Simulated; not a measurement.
# Phonons of PbSe (Clausthalite, Fm-3m) against volume, part 2 of 3

Aim: how do the optical modes of PbSe (Clausthalite, Fm-3m) move with volume?

DFT LDA, scalar-relativistic, plane waves, PAW; PAW set soft_1.

So far: Set-up; Bringing the structure to rest.

## Step 3: Tight relaxation

Phonons need small forces and stress, so the relaxation is finished with tight tolerances on 12×12×12 k points.

Contents of input.yaml:

```yaml
crystal:
  lattice:
    - [0.0, 3.0214696482, 3.0214696482]
    - [3.0214696482, 0.0, 3.0214696482]
    - [3.0214696482, 3.0214696482, 0.0]
  atoms:
    - { symbol: Se, position: [0.5, 0.5, 0.5] }
    - { symbol: Pb, position: [0.0, 0.0, 0.0] }
kpoints:
  mp_grid: { grid: [12, 12, 12] }
hamiltonian:
  xc: lda
  pseudopotentials: { kind: paw, paw: { folder: soft_1 }, xc_functional: pbe }
scf:
  occupations: { method: gaussian, width: 0.01 }
output:
  forces: true
  stress: true
  eigenvalues: true
  write_density: true
  write_potential: true
  elf: true
  volumetric_format: npy
relax:
  adjacent_minimum: "off"
  f_tol: 0.001
  max_steps: 60
  cell: { stress_tol: 0.01 }
```

Started as:

```console
$ dft run input.yaml --threads 4 --pin off --max-ram 10240MiB --backend cpu --events-out ev --progress --plain --runs-dir out
```

Numbers of over 12 decimals in the logs are rounded to 6 here.

The program printed:

```text
[...]
Crystal: 2 atoms, lattice volume = 55.168 Å³
Basis set: ecut = 420 eV, 1067 PW (Γ)
Bands: 19, of which v1, the nominal top of the filled ones, is band 15 counted from 1 (14 counted from 0)
Symmetry: 48 space group operations
[...]
k-points: 72 of 1728
[...]
k-point 71: bands = [... 11 lower, 0.9759, 4.7181, 4.7181, 8.4065, 11.0081, 14.1517, 14.1517, 16.9940]
--- Relaxed structure (3 steps of the walk, 3 accepted, 1 SCFs on fresh bases) ---
[...]
cell:  # Å, volume = 55.1400 Å³
    - [0, 3.020964, 3.020964]
    - [3.020964, 0, 3.020964]
    - [3.020964, 3.020964, 0]
  atoms:
    - { symbol: Se, position: [0.5, 0.5, 0.5] }
    - { symbol: Pb, position: [0, 0, 0] }
[key lines of the parts left out:]
SCF converged after 4 iterations
Free energy (F): -16988.451681 eV
Fermi energy:    9.296223 eV
P = ⅓ Tr σ = -0.0001 GPa (-0.001 kbar)
```

Elapsed: 2.4 s, on 4 threads of INTEL XEON PLATINUM 8581C at 2.30GHz (Emerald Rapids), shared host; peak memory 0.46 GiB; 8.1 s of CPU time.

Little changed from the start: no atom moved by 0.005 Å and no cell edge by 0.1 %.

Numbers from this step:

| Item | Value |
| --- | --- |
| pressure | -8.44e-5 GPa |
| volume per atom | 27.57 Å³ |
| gap on the k-mesh | 0.05652 eV |

Valence density in the ac plane of the conventional cell at fractional y = 0.000, with atoms of Se and Pb within 0.2 Å of it. It is the smooth field of the valence electrons, not physical close to the nuclei.

Ten steps, logarithmic in the rise over the least value, from '0' (0 e/Å³) to '9' (45 e/Å³), each cell a mean:
```
54310125873100245
43100012432100124
21000001111000012
00000000000000000
00000000000000000
11000001211000011
32100013442100123
85210134554100137
96210135654200148
64100124543100125
21100012331000012
10000001110000001
00000000000000000
10000000110000001
32100011221000013
54200014652100134
65310126983100245
```
Columns run along a (6.0 Å), rows up along c (6.0 Å), edges of the conventional cell, whose origin can differ from the input's. Atoms in or near the plane, at fractional coordinates: Se at (0.50, 0.00), Se at (0.00, 0.50), Pb at (0.00, 0.00), Pb at (0.50, 0.50).

Electrostatic potential energy in the ac plane of the conventional cell at fractional y = 0.000, with atoms of Se and Pb within 0.2 Å of it. With pseudopotentials it is smooth inside the atoms' cores, unlike the true potential.

Ten even steps from '0' (-32 eV) to '9' (13 eV), each cell a mean:
```
00279857985798500
01589975556899720
46899997678999875
88999999999999998
99999998889999999
78999986457899987
55799851003799865
96589720000589758
97589710100489659
85699830001689757
56899873125899975
88999988778999998
99999999999999999
78999999889999987
13799986557999852
00389865765898610
10179858995798400
```
Columns run along a (6.0 Å; values clipped at the 3rd and 97th percentile), rows up along c (6.0 Å), edges of the conventional cell, whose origin can differ from the input's. Atoms in or near the plane, at fractional coordinates: Se at (0.50, 0.00), Se at (0.00, 0.50), Pb at (0.00, 0.00), Pb at (0.50, 0.50).

ELF in the ac plane of the conventional cell at fractional y = 0.000, with atoms of Se and Pb within 0.2 Å of it. It is the smooth field of the valence electrons, not physical close to the nuclei.

Values, 9 rows by 16 columns, each cell a mean:
```
0.16 0.32 0.41 0.27 0.37 0.70 0.74 0.53 0.46 0.67 0.76 0.54 0.25 0.35 0.39 0.21
0.35 0.32 0.24 0.14 0.18 0.41 0.58 0.66 0.67 0.63 0.50 0.26 0.12 0.19 0.29 0.34
0.55 0.50 0.38 0.19 0.10 0.16 0.25 0.31 0.32 0.28 0.20 0.11 0.12 0.29 0.45 0.53
0.61 0.72 0.73 0.50 0.23 0.32 0.41 0.31 0.27 0.37 0.39 0.24 0.33 0.67 0.76 0.66
0.21 0.56 0.77 0.58 0.28 0.38 0.34 0.07 0.03 0.21 0.41 0.29 0.41 0.73 0.70 0.33
0.72 0.75 0.70 0.43 0.19 0.29 0.39 0.37 0.35 0.40 0.35 0.21 0.29 0.60 0.74 0.73
0.42 0.37 0.27 0.13 0.08 0.16 0.26 0.32 0.33 0.29 0.21 0.11 0.09 0.21 0.34 0.41
0.38 0.37 0.30 0.17 0.23 0.52 0.69 0.73 0.73 0.71 0.62 0.36 0.16 0.24 0.35 0.38
0.08 0.25 0.41 0.28 0.40 0.72 0.72 0.42 0.31 0.60 0.76 0.57 0.27 0.37 0.37 0.12
```
Columns run along a (6.0 Å), rows up along c (6.0 Å), edges of the conventional cell, whose origin can differ from the input's. Atoms in or near the plane, at fractional coordinates: Se at (0.50, 0.00), Se at (0.00, 0.50), Pb at (0.00, 0.00), Pb at (0.50, 0.50).

The forces vanish by symmetry and the pressure is 0.000 GPa, within the tolerances set. The cell now holds 27.57 Å³/atom.

## Step 4: Zone-centre response at rest

Phonons follow from the second derivative of the energy, found here by linear response.

The modes at rest are the reference of the series.

input.yaml, the sections that differ from step 3:

```yaml
crystal:
  lattice:
    - [0.0, 3.0209637513, 3.0209637513]
    - [3.0209637513, 0.0, 3.0209637513]
    - [3.0209637513, 3.0209637513, 0.0]
  atoms:
    - { symbol: Se, position: [0.5, 0.5, 0.5] }
    - { symbol: Pb, position: [0.0, 0.0, 0.0] }
output:
  eigenvalues: true
phonons:
  method: dfpt
# kpoints, hamiltonian, scf: as in step 3
# relax: removed
```

The program printed:

```text
[...]
Crystal: 2 atoms, lattice volume = 55.140 Å³
Basis set: ecut = 420 eV, 1067 PW (Γ), exchange–correlation on 60×60×60 points (8 copies of the dense FFT grid, shifted against one another)
Bands: 19, of which v1, the nominal top of the filled ones, is band 15 counted from 1 (14 counted from 0)
Symmetry: 48 space group operations
k-points: 163 of 1728 (irreducible under 8 space group operations, time reversal used)
[...]
SCF iter   1: F=—  HF=-16988.548532 eV  |F-HF|=—  |Δ(HF+E_count)|=         —  Δρ=2.02e-2  dr2=3.40e-1  ethr=3.10e-3  ⟨swp⟩=6.8  Hψ=15573  notcnv=0
[...]
SCF iter   9: F=-16988.451682 eV  HF=-16988.451682 eV  |F-HF|=3.64e-12  |Δ(HF+E_count)|=    0.00e0  Δρ=2.83e-8  dr2=1.74e-13  ethr=1.00e-12  ⟨swp⟩=5.3  Hψ=13187  notcnv=0
[...]
SCF 1 converged in 9 iterations: F = -16988.451682 eV  dr2 = 1.74e-13
[...]
DFPT response loops at Γ: preconditioner auto → Resta (q_TF=auto, 2.465 Å⁻¹)  ε∞=32.6 (no band partly filled); β = 1.00, the filter's whole step (`scf.mixing.beta` (0.50) is not read by the response loops at its default; to damp them type it under 1.00, their step now; it binds the ground state too); Broyden in place of MSR1
SCF converged after 9 iterations
Free energy (F): -16988.451682 eV
[...]
Internal energy: -16988.451682 eV  (E = F + TS)
E sigma→0 (E₀):  -16988.451682 eV
Fermi energy:    9.296223 eV
[...]
--- Band table (eV; the first three rows and the last of 163) ---
  k-point 0: bands = [... 11 lower, 2.8685, 7.2207, 7.2207, 7.2207, 13.9442, 13.9442, 13.9442, 15.6829]
  k-point 1: bands = [... 11 lower, 2.6633, 7.2407, 7.2407, 7.3674, 13.3491, 13.5873, 13.5873, 15.5418]
  k-point 2: bands = [... 11 lower, 2.1424, 7.3008, 7.3008, 7.7169, 12.2973, 12.8436, 12.8436, 15.4365]
  k-point 162: bands = [... 11 lower, 0.9759, 4.7181, 4.7181, 8.4065, 11.0081, 14.1517, 14.1517, 16.9940]
--- Phonons (Γ-DFPT): 2 representative perturbations + reference, on 163 of 1728 k-points (Σ response iterations 7) ---
  k mesh reduced under 8 symmetry operations, with k and −k counted as one. Each operation leaves every solved perturbation unchanged. A smaller set is not used because it would not reduce the number of displacements times k-points to solve
  ASR residual: 3.396e-5 → 0.000e0 eV/Å²; symmetrization residual: 2.291e-5 eV/Å²
  ASR residual per site (eV/Å²): 3.40e-5 9.93e-7
  Γ frequencies (cm⁻¹): 0.00 0.00 0.00 40.07 40.07 40.07
  non-analytic LO–TO correction: not included (Born effective charges unavailable; polar crystals: no LO–TO splitting at Γ)
```

Run time: 7.2 s. Hardware: 4 threads; peak memory 0.81 GiB.

Reading the cycles: dr2 is the Hartree energy of the density residual (eV), the measure of convergence; HF is the Harris–Foulkes estimate of the energy, which meets the free energy F at convergence.

Numbers from this step:

- sum-rule residual before enforcement: 3.40e-5 eV/Å²
- point group: m-3m
- highest optical mode at the zone centre (no LO-TO term): 40.07 cm⁻¹
- lowest optical zone-centre mode: 40.07 cm⁻¹

Without the LO-TO term. Patterns of degenerate modes are one choice out of their space. The modes at Γ (shares of kinetic energy by element, %):

| mode | frequency (cm⁻¹) | symmetry | Se % | Pb % |
| --- | --- | --- | --- | --- |
| 1 | 0.0 | acoustic | 28 | 72 |
| 2 | 0.0 | acoustic | 28 | 72 |
| 3 | 0.0 | acoustic | 28 | 72 |
| 4 | 40.1 | T1u | 72 | 28 |
| 5 | 40.1 | T1u | 72 | 28 |
| 6 | 40.1 | T1u | 72 | 28 |

Displacements in mode 6 (40.1 cm⁻¹), the largest set to 1:
```
Se1  0.00  0.00  1.00
Pb2  0.00  0.00 -0.38
```

Before it was imposed, the acoustic sum rule was missed by 3.4e-5 eV/Å². Small misses are needed for a sound result but don't prove that mesh and cutoff are converged. The lowest optical mode is real, 40.1 cm⁻¹.

## Step 5: Ground state of a member: 1.06 times the volume at rest

The cell is set to 1.06 times the volume at rest; symmetry leaves nothing else free, so this is a single point.

input.yaml, the sections that differ from step 4:

```yaml
crystal:
  lattice:
    - [0.0, 3.0802133769, 3.0802133769]
    - [3.0802133769, 0.0, 3.0802133769]
    - [3.0802133769, 3.0802133769, 0.0]
  atoms:
    - { symbol: Se, position: [0.5, 0.5, 0.5] }
    - { symbol: Pb, position: [0.0, 0.0, 0.0] }
output:
  forces: true
  stress: true
  eigenvalues: true
# kpoints, hamiltonian, scf: as in step 4
# phonons: removed
```

The program printed:

```text
[...]
Crystal: 2 atoms, lattice volume = 58.448 Å³
Basis set: ecut = 420 eV, 1139 PW (Γ)
Bands: 19, of which v1, the nominal top of the filled ones, is band 15 counted from 1 (14 counted from 0)
Symmetry: 48 space group operations
[...]
k-points: 72 of 1728
[...]
SCF iter   1: F=—  HF=-16988.528031 eV  |F-HF|=—  |Δ(HF+E_count)|=         —  Δρ=2.02e-2  dr2=3.91e-1  ethr=3.10e-3  ⟨swp⟩=6.6  Hψ=6723  notcnv=0
[...]
SCF iter   6: F=-16988.419123 eV  HF=-16988.419123 eV  |F-HF|=1.15e-8  |Δ(HF+E_count)|=   4.24e-7  Δρ=1.97e-5  dr2=6.58e-8  ethr=3.33e-10  ⟨swp⟩=4.2  Hψ=6927  notcnv=0
SCF 1 converged in 6 iterations: F = -16988.419123 eV  dr2 = 6.58e-8
[...]
SCF converged after 6 iterations
Free energy (F): -16988.419123 eV
[...]
Internal energy: -16988.419123 eV  (E = F + TS)
E sigma→0 (E₀):  -16988.419123 eV
Fermi energy:    8.387607 eV
[...]
--- Stress (GPa, compression-positive) ---
       -2.990985       0.000000       0.000000
       -0.000000      -2.990985      -0.000000
        0.000000       0.000000      -2.990985
  P = ⅓ Tr σ = -2.9910 GPa (-29.910 kbar)
--- Band table (eV; the first three rows and the last of 72) ---
  k-point 0: bands = [... 11 lower, 1.8215, 6.5313, 6.5313, 6.5313, 12.8594, 12.8594, 12.8594, 14.8481]
  k-point 1: bands = [... 11 lower, 1.6569, 6.5494, 6.5494, 6.6440, 12.3137, 12.5441, 12.5441, 14.7036]
  k-point 2: bands = [... 11 lower, 1.2276, 6.6036, 6.6036, 6.9233, 11.3200, 11.8671, 11.8671, 14.5896]
  k-point 71: bands = [... 11 lower, 0.2417, 4.2029, 4.2029, 7.5606, 10.0976, 13.1639, 13.1639, 15.9189]
```

Elapsed: 0.76 s, on 4 threads; peak memory 0.43 GiB; 2.4 s of CPU time.

This step gave:

```
pressure          : -2.991 GPa
gap on the k-mesh : 0.2485 eV
volume per atom   : 29.22 Å³
```

The forces vanish by symmetry, at a pressure of -2.99 GPa.

## Step 6: Zone-centre modes of the member: 1.06 times the volume at rest

The zone-centre modes follow for 1.06 times the volume at rest.

input.yaml, as its differences from that of step 5:

```diff
@@ -16,4 +16,4 @@
 output:
-  forces: true
-  stress: true
   eigenvalues: true
+phonons:
+  method: dfpt
```

The program printed:

```text
[...]
Crystal: 2 atoms, lattice volume = 58.448 Å³
Basis set: ecut = 420 eV, 1139 PW (Γ), exchange–correlation on 60×60×60 points (8 copies of the dense FFT grid, shifted against one another)
Bands: 19, of which v1, the nominal top of the filled ones, is band 15 counted from 1 (14 counted from 0)
Symmetry: 48 space group operations
k-points: 163 of 1728 (irreducible under 8 space group operations, time reversal used)
[...]
SCF iter   1: F=—  HF=-16988.528123 eV  |F-HF|=—  |Δ(HF+E_count)|=         —  Δρ=2.02e-2  dr2=3.92e-1  ethr=3.10e-3  ⟨swp⟩=6.7  Hψ=15423  notcnv=0
[...]
SCF iter   9: F=-16988.419125 eV  HF=-16988.419125 eV  |F-HF|=0.00e0  |Δ(HF+E_count)|=  3.64e-12  Δρ=1.95e-8  dr2=2.28e-13  ethr=1.00e-12  ⟨swp⟩=5.2  Hψ=13030  notcnv=0
SCF 1 converged in 9 iterations: F = -16988.419125 eV  dr2 = 2.28e-13
[...]
SCF converged after 9 iterations
Free energy (F): -16988.419125 eV
[...]
Internal energy: -16988.419125 eV  (E = F + TS)
E sigma→0 (E₀):  -16988.419125 eV
Fermi energy:    8.387576 eV
[...]
--- Band table (eV; the first three rows and the last of 163) ---
  k-point 0: bands = [... 11 lower, 1.8214, 6.5313, 6.5313, 6.5313, 12.8594, 12.8594, 12.8594, 14.8480]
  k-point 1: bands = [... 11 lower, 1.6568, 6.5494, 6.5494, 6.6440, 12.3137, 12.5440, 12.5440, 14.7036]
  k-point 2: bands = [... 11 lower, 1.2276, 6.6036, 6.6036, 6.9232, 11.3199, 11.8670, 11.8670, 14.5896]
  k-point 162: bands = [... 11 lower, 0.2417, 4.2029, 4.2029, 7.5606, 10.0975, 13.1639, 13.1639, 15.9189]
[...]
ASR residual: 1.497e-4 → 0.000e0 eV/Å²; symmetrization residual: 2.974e-6 eV/Å²
  ASR residual per site (eV/Å²): 7.57e-6 1.50e-4
  Γ frequencies (cm⁻¹): 0.00 0.00 0.00 8.36 8.36 8.36
[...]
```

The job ended after 7.7 s (4 threads; peak memory 0.81 GiB; 27 s of CPU time).

This step gave:

| Item | Value |
| --- | --- |
| sum-rule residual before enforcement | 1.50e-4 eV/Å² |
| highest optical mode at the zone centre (no LO-TO term) | 8.36 cm⁻¹ |
| lowest optical zone-centre mode | 8.36 cm⁻¹ |

Without the LO-TO term. Patterns of degenerate modes are one choice out of their space. The modes at Γ (shares of kinetic energy by element, %):

```csv
mode,frequency (cm⁻¹),symmetry,Se %,Pb %
1,0.0,acoustic,28,72
2,0.0,acoustic,28,72
3,0.0,acoustic,28,72
4,8.4,T1u,72,28
5,8.4,T1u,72,28
6,8.4,T1u,72,28
```

The optical mode without the LO-TO term lies at 8.4 cm⁻¹.

For the highest optical mode at the zone centre (no LO-TO term), step 4 gave 40.1 cm⁻¹; this run, with volume ratio 1.06, gives 8.36 cm⁻¹ (-79 %).

(Part 2 of 3 ends here.)

[Logs are printed without paths, hosts, clocks, repeated set-up lines and the standing remarks that a program may print on its own settings, such as how far it seeks lower states.]

[Hosts, paths, dates, database ids (printed as entryN), source tags and the programs' standing remarks are cut or masked in the printed files.]
